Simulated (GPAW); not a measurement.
# Calculated records

Some values are withheld and marked by numbers in brackets.

**Core-hole calculation of the Te K edge in zinc-blende (ZnTe)₁₋ₓ(CdTe)ₓ at x = 0.25**

The cell holds 16 atoms: 2 Cd, 8 Te and 6 Zn. Cell: a = 8.766 Å, b = 8.766 Å, c = 8.766 Å, α = 60.0°, β = 60.0°, γ = 60.0°. 16-atom zinc-blende cell, 2 of 8 Zn sites taken by Cd at random, lattice constants typed for the ends and interpolated (Vegard), atoms relaxed.

```yaml
method: X-ray absorption from dipole matrix elements to empty bands, plane-wave PAW PBE (and 2 further levels or steps)
program: GPAW 26.7.0
settings_of_one_run: absorber element Te, edge K, core hole XCH, cutoff 400 eV, 3×3×3 k-mesh, smearing width 0.04 eV, charge keyword -1 e, hole distance 8.766 Å, k mesh spectrum 3×3×3, empty bands 242, broadening Gaussian full width 9.89 eV, core width tabulated 9.89 eV
cost: 6 runs, 24 min in all on 4 MPI ranks of Arm Neoverse V2, shared host (the runs of this entry)
absorber_and_edge: Te K, atom 2 of the ground-state input (counted from 1)
surroundings: [1]
highest_intensity_below_22_ev: 7.0 eV above the zero, height 1.12
```

**Question.** What are the withheld values?

[1] surroundings (zinc-blende (ZnTe)1-x(CdTe)x, x = 0.25): 2 Zn at 2.65 Å, 1 Zn at 2.66 Å and 1 Cd at 2.78 Å (distorted tetrahedral). The Te K edge of atom 2, with 2 Zn at 2.65 Å, 1 Zn at 2.66 Å and 1 Cd at 2.78 Å (distorted tetrahedral), has its highest intensity of the first 22 eV at 7.0 eV above the zero, 1.1 times the mean level of the first 20 eV (Gaussian full width 9.89 eV).

[Logs are printed without paths, hosts, clocks, repeated set-up lines and the standing remarks that a program may print on its own settings, such as how far it seeks lower states.]

[Hosts, paths, dates, database ids (printed as entryN), source tags and the programs' standing remarks are cut or masked in the printed files.]

[Lists of maxima count a maximum above −3 eV only where it reaches 4 % of the highest in the window and stands out from its surroundings by 2 % of it (1.5 % where it reaches 55 %); shoulders and weaker maxima are passed over, and of the rest the first, up to two pre-edge ones and the few strongest are named.]
